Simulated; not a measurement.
# Scatterers in a linear Sb chain

Aim: how strongly do single defects scatter electrons in this chain?

Main program and level: unnamed code; DFT PBE, plane waves, PAW; relaxation of a chain's period, in the first sound run; inputs show where later runs differ.

## Step 1: Starting point

The cell holds 1 atom: 1 Sb. Cell: a = 7.500 Å, b = 7.500 Å, c = 2.585 Å, α = 90.0°, β = 90.0°, γ = 90.0°. Vacuum lies along a and b. The structure's axis is c.

## Step 2: Relaxing the period

Band widths follow the bond lengths, so the chain is relaxed first. The atoms and the third cell vector are free; the box across stays fixed as vacuum. Moments are seeded so that a magnetic state can form if it lies lower. A Fermi-Dirac smearing is set since the result may be a metal. The pressure printed is a third of the stress's trace over the whole box, vacuum included; only the stress along the axis is relaxed.

The input, input.yaml:

```yaml
crystal:
  lattice:
    - [7.5, 0.0, 0.0]
    - [0.0, 7.5, 0.0]
    - [0.0, 0.0, 2.5854]
  atoms:
    - { symbol: Sb, position: [0.5, 0.5, 0.0], spin: 0.3 }
magnetization:
  spin_polarized: true
kpoints:
  mp_grid: { grid: [1, 1, 31] }
scf:
  occupations: { method: fermi_dirac, width: 0.05 }
hamiltonian:
  xc: pbe
relax:
  cell: { fix: [a, b, alpha, beta, gamma] }
  max_steps: 60
```

The run is started by

```console
$ dft run input.yaml --threads 4 --pin off --max-ram 8192MiB --backend cpu --events-out ev --progress --plain --runs-dir out
```

Numbers of over 12 decimals in the logs are rounded to 6 here.

Log:

```text
Engine: dft, x86_64-unknown-linux-gnu
Pseudopotentials: kind: paw
Pseudopotential: Sb, paw, valence charge 15, recommended cutoff 420 eV (normal), Sb.paw
Functional definition: PBE
  parameter kappa = 0.804
  parameter beta = 0.066725
  exchange = pbe_x(kappa = kappa, mu = beta*pi^2/3)
  correlation = pbe_c(beta = beta)
Crystal: 1 atoms, lattice volume = 145.429 Å³
Basis set: ecut = 420 eV, 2857 PW (Γ), exchange–correlation on 108×108×36 points (8 copies of the dense FFT grid, shifted against one another)
Bands: 12, of which v1, the nominal top of the filled ones, is band 8 counted from 1 (7 counted from 0)
Symmetry: 16 space group operations
Space group: P4/mmm (ITA 123), of the structure as read, at distance tolerance 5.3e-5 Å
Magnetic group: BNS 123.339 (UNI 999), of the structure as read, at distance tolerance 5.3e-5 Å
k-points: 16 of 31
Non-local potential: Sb, projectors of the file, l = 0: 2, l = 1: 2, l = 2: 2, l = 3: 2
PAW form: soft (Blöchl's): semilocal exchange-correlation on the pseudo side does not see the compensation charge
PAW one-centre angular grid: Sb, 590 points (default); XC on 64 Gauss nodes
Initial density: superposition of atomic densities (neutral atoms: chi_scale 0, normalization atom)
Starting moments: Σ|m| = 0.3 μB on 1 of 1 site
Initial wavefunctions: pseudopotential atomic-orbital guess
Functional: x = pbe(κ = 0.804, μ = 0.219515), c = pbe(β = 0.066725)
iter 1 solved again at ethr=5.70e-4 eV; its pass at ethr=3.10e-3 eV (dr2=8.55e-2 eV) is discarded
SCF iter   1: F=—  HF=-6483.257763 eV  |F-HF|=—  |Δ(HF+E_count)|=         —  Δρ=7.73e-3 (↑7.73e-3 ↓7.70e-3)  dr2=8.87e-2  dr2_m=6.76e-2  M=0.050 μB ∫|m|=0.050 μB  β_m=0.30  ethr=5.70e-4  ⟨swp⟩=1.0  Hψ=3451  notcnv=0
preconditioner: auto → LDOS  [metal: Δε(μ)=0.086 eV  Ē_g=9.674 eV  σ=0.050 eV  W_gap=0.38  n_scr=12 (ndim 8)  ℏωp=6.9 eV  f_vac=0.630  D(μ)=1.06/eV (n_scr^D=4)]
spin=Collinear: LDOS preconditioning applied to the charge; magnetization (m = ρ↑ − ρ↓) channel mixes plain (no charge-response kernel on spin).
SCF iter   2: F=—  HF=-6483.244075 eV  |F-HF|=—  |Δ(HF+E_count)|=   1.37e-2  Δρ=5.54e-3 (↑5.31e-3 ↓5.54e-3)  dr2=4.33e-2  dr2_m=3.39e-2  M=0.041 μB ∫|m|=0.041 μB  β_m=0.30  ethr=5.70e-4  ⟨swp⟩=2.0  Hψ=482  notcnv=0
SCF iter   3: F=—  HF=-6483.231948 eV  |F-HF|=—  |Δ(HF+E_count)|=   1.21e-2  Δρ=3.85e-3 (↑3.40e-3 ↓3.85e-3)  dr2=2.22e-3  dr2_m=1.70e-2  M=0.034 μB ∫|m|=0.034 μB  β_m=0.30  ethr=2.89e-4  ⟨swp⟩=2.7  Hψ=645  notcnv=0
SCF iter   4: F=—  HF=-6483.234240 eV  |F-HF|=—  |Δ(HF+E_count)|=   2.29e-3  Δρ=2.56e-3 (↑2.52e-3 ↓2.56e-3)  dr2=6.69e-4  dr2_m=8.51e-3  M=0.029 μB ∫|m|=0.029 μB  β_m=0.30  ethr=1.48e-5  ⟨swp⟩=2.5  Hψ=686  notcnv=0
SCF iter   5: F=—  HF=-6483.235027 eV  |F-HF|=—  |Δ(HF+E_count)|=   7.87e-4  Δρ=1.85e-3 (↑1.85e-3 ↓1.74e-3)  dr2=3.38e-5  dr2_m=4.28e-3  M=0.025 μB ∫|m|=0.025 μB  β_m=0.30  ethr=4.46e-6  ⟨swp⟩=2.0  Hψ=586  notcnv=0
SCF iter   6: F=—  HF=-6483.235416 eV  |F-HF|=—  |Δ(HF+E_count)|=   3.89e-4  Δρ=1.28e-3 (↑1.27e-3 ↓1.28e-3)  dr2=6.51e-6  dr2_m=2.15e-3  M=0.021 μB ∫|m|=0.021 μB  β_m=0.30  ethr=2.25e-7  ⟨swp⟩=2.0  Hψ=626  notcnv=0
SCF iter   7: F=—  HF=-6483.235618 eV  |F-HF|=—  |Δ(HF+E_count)|=   2.02e-4  Δρ=9.11e-4 (↑8.97e-4 ↓9.11e-4)  dr2=1.99e-6  dr2_m=1.09e-3  M=0.018 μB ∫|m|=0.018 μB  β_m=0.30  ethr=4.34e-8  ⟨swp⟩=2.1  Hψ=456  notcnv=0
Mixer restart at iter 7: flushing history
spin-set hold released at iteration 7 (site moments contracting): the magnetisation degrees of freedom join the quasi-Newton model from the next iteration; the mixer history was flushed
SCF iter   8: F=—  HF=-6483.235728 eV  |F-HF|=—  |Δ(HF+E_count)|=   1.10e-4  Δρ=6.48e-4 (↑6.41e-4 ↓6.48e-4)  dr2=9.95e-7  dr2_m=5.53e-4  M=0.015 μB ∫|m|=0.015 μB  β_m=0.65  ethr=1.33e-8  ⟨swp⟩=2.3  Hψ=545  notcnv=0
SCF iter   9: F=—  HF=-6483.235883 eV  |F-HF|=—  |Δ(HF+E_count)|=   1.54e-4  Δρ=4.62e-5 (↑4.40e-5 ↓4.62e-5)  dr2=4.27e-8  dr2_m=2.70e-6  M=0.006 μB ∫|m|=0.006 μB  β_m=0.82  ethr=6.63e-9  ⟨swp⟩=3.1  Hψ=705  notcnv=0
SCF iter  10: F=—  HF=-6483.235909 eV  |F-HF|=—  |Δ(HF+E_count)|=   2.65e-5  Δρ=2.66e-5 (↑2.55e-5 ↓2.66e-5)  dr2=6.55e-9  dr2_m=9.02e-7  M=0.003 μB ∫|m|=0.003 μB  β_m=0.91  ethr=2.85e-10  ⟨swp⟩=5.1  Hψ=1328  notcnv=0
SCF iter  11: F=—  HF=-6483.235914 eV  |F-HF|=—  |Δ(HF+E_count)|=   4.94e-6  Δρ=1.94e-6 (↑1.85e-6 ↓1.94e-6)  dr2=4.54e-9  dr2_m=3.03e-9  M=0.000 μB ∫|m|=0.000 μB  β_m=0.89  ethr=4.37e-11  ⟨swp⟩=5.4  Hψ=1344  notcnv=0
SCF iter  12: F=—  HF=-6483.235914 eV  |F-HF|=—  |Δ(HF+E_count)|=   1.64e-8  Δρ=5.72e-7 (↑5.72e-7 ↓4.98e-7)  dr2=8.55e-10  dr2_m=1.52e-10  M=0.000 μB ∫|m|=0.000 μB  β_m=0.83  ethr=3.03e-11  ⟨swp⟩=4.0  Hψ=1072  notcnv=0
SCF iter  13: F=-6483.235914 eV  HF=-6483.235914 eV  |F-HF|=1.36e-11  |Δ(HF+E_count)|=  2.95e-10  Δρ=1.29e-7 (↑1.29e-7 ↓8.68e-8)  dr2=4.06e-11  dr2_m=9.26e-12  M=0.000 μB ∫|m|=0.000 μB  ethr=5.70e-12  ⟨swp⟩=3.0  Hψ=939  notcnv=0
WARN: the starting moments were not kept: the SCF closed with an absolute magnetisation of 8.9e-6 μB, where they sum to 0.3 μB in size (1 site). That is at most 0.1 of that sum. Measured as dr2_m measures the in/out step, that magnetisation stands 6.7e-12 eV from none, at or under the dr2_threshold of 1.0e-7 eV: it is no larger than a step whose dr2_m would equal this threshold. The system may hold no moment; this SC [...]
SCF 1 converged in 13 iterations: F = -6483.235914 eV  dr2 = 4.06e-11
  greatest PAW one-centre occupation: 0.996 electrons in one spin orbital (limit 2), on the Sb atom at site 0 (counted from 0), in its partial waves of l = 2
relax step   1: F+E_penalty+E_count = -6483.23591409 eV  Δ(F+E_penalty+E_count) = +0.000e0 eV  max|allowed force component| = 0.000e0 eV/Å  Δτ_max = 0.0000 Å  P = +1.398 GPa  Ω = 145.429 Å³  fix = [a, b, alpha, beta, gamma]  reactions: a +0.216, b +0.216 GPa  (13 SCF iters, dr2 threshold 1.00e-7 eV, accepted)
Crystal: 1 atoms, lattice volume = 152.518 Å³
Basis set: ecut = 420 eV, 3033 PW (Γ), exchange–correlation on 108×108×36 points (8 copies of the dense FFT grid, shifted against one another)
Initial density: handed on by an earlier stage of this run
Starting moments: Σ|m| = 0.3 μB on 1 of 1 site; this step starts from the density that it was given
Initial wavefunctions: those handed on with the density
iter 1 solved again at ethr=1.34e-5 eV; its pass at ethr=3.10e-3 eV (dr2=2.01e-3 eV) is discarded
[...]
iter 5 did not close the SCF: its close was put off for a magnetic moment that had not settled (scf_convergence_deferred on its scf_iter line)
SCF iter   5: F=-6483.310850 eV  HF=-6483.310850 eV  |F-HF|=1.52e-9  |Δ(HF+E_count)|=   3.80e-8  Δρ=8.27e-7 (↑8.27e-7 ↓5.17e-7)  dr2=1.92e-9  dr2_m=3.51e-10  M=-0.000 μB ∫|m|=0.000 μB  β_m=0.85  ethr=1.24e-10  ⟨swp⟩=2.0  Hψ=1195  notcnv=0
iter 6 did not close the SCF: its close was put off for a magnetic moment that had not settled (scf_convergence_deferred on its scf_iter line)
SCF iter   6: F=-6483.310850 eV  HF=-6483.310850 eV  |F-HF|=7.64e-11  |Δ(HF+E_count)|=   2.50e-9  Δρ=2.22e-7 (↑2.22e-7 ↓1.88e-7)  dr2=7.76e-11  dr2_m=3.82e-11  M=-0.000 μB ∫|m|=0.000 μB  β_m=0.92  ethr=1.28e-11  ⟨swp⟩=1.6  Hψ=1081  notcnv=0
SCF iter   7: F=-6483.310850 eV  HF=-6483.310850 eV  |F-HF|=2.00e-11  |Δ(HF+E_count)|=  1.46e-10  Δρ=7.66e-8 (↑7.66e-8 ↓6.86e-8)  dr2=2.34e-12  dr2_m=6.92e-12  M=-0.000 μB ∫|m|=0.000 μB  ethr=1.00e-12  ⟨swp⟩=1.1  Hψ=1040  notcnv=0
the starting moments were not kept: the SCF closed with an absolute magnetisation of 1.0e-5 μB, where they sum to 0.3 μB in size (1 site). That is at most 0.1 of that sum. Measured as dr2_m measures the in/out step, that magnetisation stands 9.3e-12 eV from none, at or under the dr2_threshold of 1.0e-7 eV: it is no larger than a step whose dr2_m would equal this threshold.
SCF 3 converged in 7 iterations: F = -6483.310850 eV  dr2 = 2.34e-12
relax step   3: F+E_penalty+E_count = -6483.31084971 eV  Δ(F+E_penalty+E_count) = -1.204e-3 eV  max|allowed force component| = 0.000e0 eV/Å  Δτ_max = 0.0000 Å  P = +0.198 GPa  Ω = 153.273 Å³  energy of the carried Pulay correction = -3.650e-4 eV  fix = [a, b, alpha, beta, gamma]  reactions: a +0.217, b +0.217 GPa  (7 SCF iters, dr2 threshold 1.00e-7 eV, accepted)
[...]
relax step   4: F+E_penalty+E_count = -6483.31108776 eV  Δ(F+E_penalty+E_count) = -2.380e-4 eV  max|allowed force component| = 0.000e0 eV/Å  Δτ_max = 0.0000 Å  P = +0.136 GPa  Ω = 153.895 Å³  energy of the carried Pulay correction = -3.932e-4 eV  fix = [a, b, alpha, beta, gamma]  reactions: a +0.216, b +0.216 GPa  (7 SCF iters, dr2 threshold 6.37e-8 eV, accepted)
Basis set: ecut = 420 eV, 3057 PW (Γ), exchange–correlation on 108×108×40 points (8 copies of the dense FFT grid, shifted against one another)
Initial wavefunctions: pseudopotential atomic-orbital guess (no wavefunctions were taken with the density)
iter 1 solved again at ethr=1.06e-6 eV; its pass at ethr=3.10e-3 eV (dr2=1.59e-4 eV) is discarded
SCF iter   1: F=—  HF=-6483.311341 eV  |F-HF|=—  |Δ(HF+E_count)|=         —  Δρ=1.17e-5 (↑1.17e-5 ↓1.17e-5)  dr2=1.42e-7  dr2_m=5.92e-13  M=-0.000 μB ∫|m|=0.000 μB  β_m=0.30  ethr=1.06e-6  ⟨swp⟩=2.9  Hψ=3726  notcnv=0
eigensolver tolerance schedule: the retry pair's looser diagonalisation over-reported the residual by 1122.45 of it (diagonalisation noise at 0.63 of the residual, at the tolerance the schedule requests for it); recorded, not acted on — ethr = c·dr2/N_el stays at c = 1.0e-1
preconditioner: auto → none  [insulator: Δε(μ)=0.137 eV  Ē_g=9.050 eV  σ=0.050 eV  W_gap=0.59  n_scr=12 (ndim 8)  ℏωp=6.7 eV  f_vac=0.643  D(μ)=1.30/eV (n_scr^D=8)  ε∞_Penn≈1.5]
SCF iter   2: F=—  HF=-6483.311342 eV  |F-HF|=—  |Δ(HF+E_count)|=   7.26e-8  Δρ=7.85e-6 (↑7.85e-6 ↓7.85e-6)  dr2=5.65e-8  dr2_m=3.88e-13  M=-0.000 μB ∫|m|=0.000 μB  β_m=0.53  ethr=9.46e-10  ⟨swp⟩=2.3  Hψ=643  notcnv=0
SCF iter   3: F=—  HF=-6483.311342 eV  |F-HF|=—  |Δ(HF+E_count)|=   5.84e-7  Δρ=1.65e-6 (↑1.65e-6 ↓1.65e-6)  dr2=3.72e-9  dr2_m=1.10e-13  M=-0.000 μB ∫|m|=0.000 μB  β_m=0.54  ethr=3.77e-10  ⟨swp⟩=2.4  Hψ=634  notcnv=0
SCF iter   4: F=—  HF=-6483.311342 eV  |F-HF|=—  |Δ(HF+E_count)|=   1.07e-8  Δρ=3.76e-7 (↑3.76e-7 ↓3.74e-7)  dr2=2.81e-10  dr2_m=4.55e-14  M=-0.000 μB ∫|m|=0.000 μB  β_m=0.61  ethr=2.48e-11  ⟨swp⟩=2.1  Hψ=480  notcnv=0
SCF iter   5: F=—  HF=-6483.311342 eV  |F-HF|=—  |Δ(HF+E_count)|=   3.82e-7  Δρ=6.55e-8 (↑6.55e-8 ↓6.39e-8)  dr2=1.98e-11  dr2_m=1.63e-14  M=-0.000 μB ∫|m|=0.000 μB  β_m=0.68  ethr=1.87e-12  ⟨swp⟩=2.5  Hψ=512  notcnv=0
SCF iter   6: F=-6483.311342 eV  HF=-6483.311342 eV  |F-HF|=9.09e-13  |Δ(HF+E_count)|=  1.55e-11  Δρ=9.79e-9 (↑9.79e-9 ↓9.53e-9)  dr2=2.95e-13  dr2_m=4.74e-15  M=-0.000 μB ∫|m|=0.000 μB  ethr=1.00e-12  ⟨swp⟩=5.8  Hψ=1382  notcnv=0
the starting moments were not kept: the SCF closed with an absolute magnetisation of 2.0e-7 μB, where they sum to 0.3 μB in size (1 site). That is at most 0.1 of that sum. Measured as dr2_m measures the in/out step, that magnetisation stands 3.6e-15 eV from none, at or under the dr2_threshold of 1.0e-11 eV: it is no larger than a step whose dr2_m would equal this threshold.
SCF 5 converged in 6 iterations: F = -6483.311342 eV  dr2 = 2.95e-13
relax step   5: F+E_penalty+E_count = -6483.31134175 eV  Δ(F+E_penalty+E_count) = -2.540e-4 eV  max|allowed force component| = 0.000e0 eV/Å  Δτ_max = 0.0000 Å  P = +0.133 GPa  Ω = 153.895 Å³  fix = [a, b, alpha, beta, gamma]  reactions: a +0.215, b +0.215 GPa  stress off target by 3.01e-2 GPa on what of the cell is left free  SCF on the basis re-selected at this cell (its energy is not comparable with the rows above)  (6 SCF iters)
basis re-selected at this cell: Δ(F+E_penalty+E_count) = -2.540e-4 eV, ΔP = -0.003 GPa vs the last step (what re-selecting the basis moved, of the pressure what is left beyond the Pulay correction that the steps carried, after the strain that the cell walked since its last selection, with what the two solves' SCF thresholds leave and, on support functions, any second-order correction that the steps lacked; it is no measure of the basis error at this ecutwfc). The dense FFT grid was sized anew with the basis: this SCF ran on 54×54×20 points, the steps before it on 54×54×18, so part of this shift can come from that change (see relax.cell in the input reference). [rest of the remark cut]
SCF converged after 6 iterations
Magnetization: -0.0000 μB (7.5000 up, 7.5000 down)
Absolute magnetization: 0.0000 μB (∫|ρ↑−ρ↓|, with the PAW one-centre terms)
Spin contamination: 0.0000 ħ² per cell (⟨S²⟩ above its minimum at these occupations)
Per-site moments (μB) at R_I (Å): [(-8.137750773837524e-8, 1.128567)]
Free energy (F): -6483.311342 eV
Harris-Foulkes:  -6483.311342 eV  (|F-HF|=9.09e-13)
Internal energy: -6483.301071 eV  (E = F + TS)
E sigma→0 (E₀):  -6483.306206 eV
Entropy (-TS):   -0.010271 eV (-10.271 meV/atom)
Fermi energy:    -1.981673 eV
--- Per-component energies (eV) ---
  E_band       = -337.849709
  E_kinetic    = 205.616519
  E_local      = -3370.187167  (includes V_loc(G=0)·N_el)
  E_nonlocal   = 361.810820
  E_hartree    = 1526.312615
  E_xc         = -136.962619
  E_vxc        = -94.122459  (∫ρ·V_xc dr)
  E_paw        = -4574.854668  (= ΣΔE_a)
  E_vpaw       = -493.592624  (= ΣTr[D̂ρ^β])
  E_aug_tail   = -0.000002  (compensation charges beyond the density's cutoff)
  E_ewald      = -495.036568
  E_smearing   = -0.010271  (= −TS)
  E_closure    = -0.000000  (closes the sum)
  Σ components = -6483.311342   (vs F -6483.311342, Δ=0.00e0)
--- Forces (eV/Å), atoms counted from 1 ---
  atom   1  Sb     0.00000000    -0.00000000     0.00000000
  max |Σ_I F_I| component: 8.84e-29 eV/Å
--- Stress (GPa, compression-positive) ---
        0.214795       0.000000       0.000000
        0.000000       0.214795       0.000000
        0.000000       0.000000      -0.030081
  P = ⅓ Tr σ = 0.1332 GPa (1.332 kbar)
--- Relaxed structure (4 steps of the walk, 4 accepted, 1 SCFs on fresh bases) ---
  F+E_penalty+E_count = -6483.31134175 eV   max|allowed force component| = 0.000e0 eV/Å   (the final SCF, on the basis selected at the relaxed cell)
  cell:  # Å, volume = 153.8955 Å³
    - [7.5, 0.0, 0.0]
    - [0.0, 7.5, 0.0]
    - [0.0, 0.0, 2.735919]
  atoms:
    - { symbol: Sb, position: [0.5, 0.5, 0.0] }
```

Run time: 2.2 s. Hardware: 4 threads of AMD EPYC 9R45, shared host; peak memory 0.47 GiB.

The steps of the relaxation:

```tsv
step	energy less that of the first step (eV)	largest force component (eV/Å)	pressure (GPa)	volume (Å³)
1	0.0000	0.0000	1.40	145.43
2	-0.0737	0.0000	0.27	152.52
3	-0.0749	0.0000	0.20	153.27
4	-0.0752	0.0000	0.14	153.90
5*	-0.0754	0.0000	0.13	153.90
```

Relaxation steps marked * repeat the geometry before them on a plane-wave basis chosen anew for their cell, so energy and pressure can jump there.

```tsv
cell as run	before	after	change
c (Å)	2.585	2.736	+5.8 %
```

The relaxed structure:

```xyz
1
Lattice="7.5000 0.0000 0.0000 0.0000 7.5000 0.0000 0.0000 0.0000 2.7359" Properties=species:S:1:pos:R:3
Sb    3.7500    3.7500    0.0000
```

This step gave:

| Property | Result |
| --- | --- |
| energy at zero smearing | -6483.3062 eV |
| cell length along the wire | 2.736 Å |

The cell's length comes to 2.736 Å with no moment.

[end of part 1 of 5]

[Logs are printed without paths, hosts, clocks, repeated set-up lines and the standing remarks that a program may print on its own settings, such as how far it seeks lower states.]

[Hosts, paths, dates, database ids (printed as entryN), source tags and the programs' standing remarks are cut or masked in the printed files.]
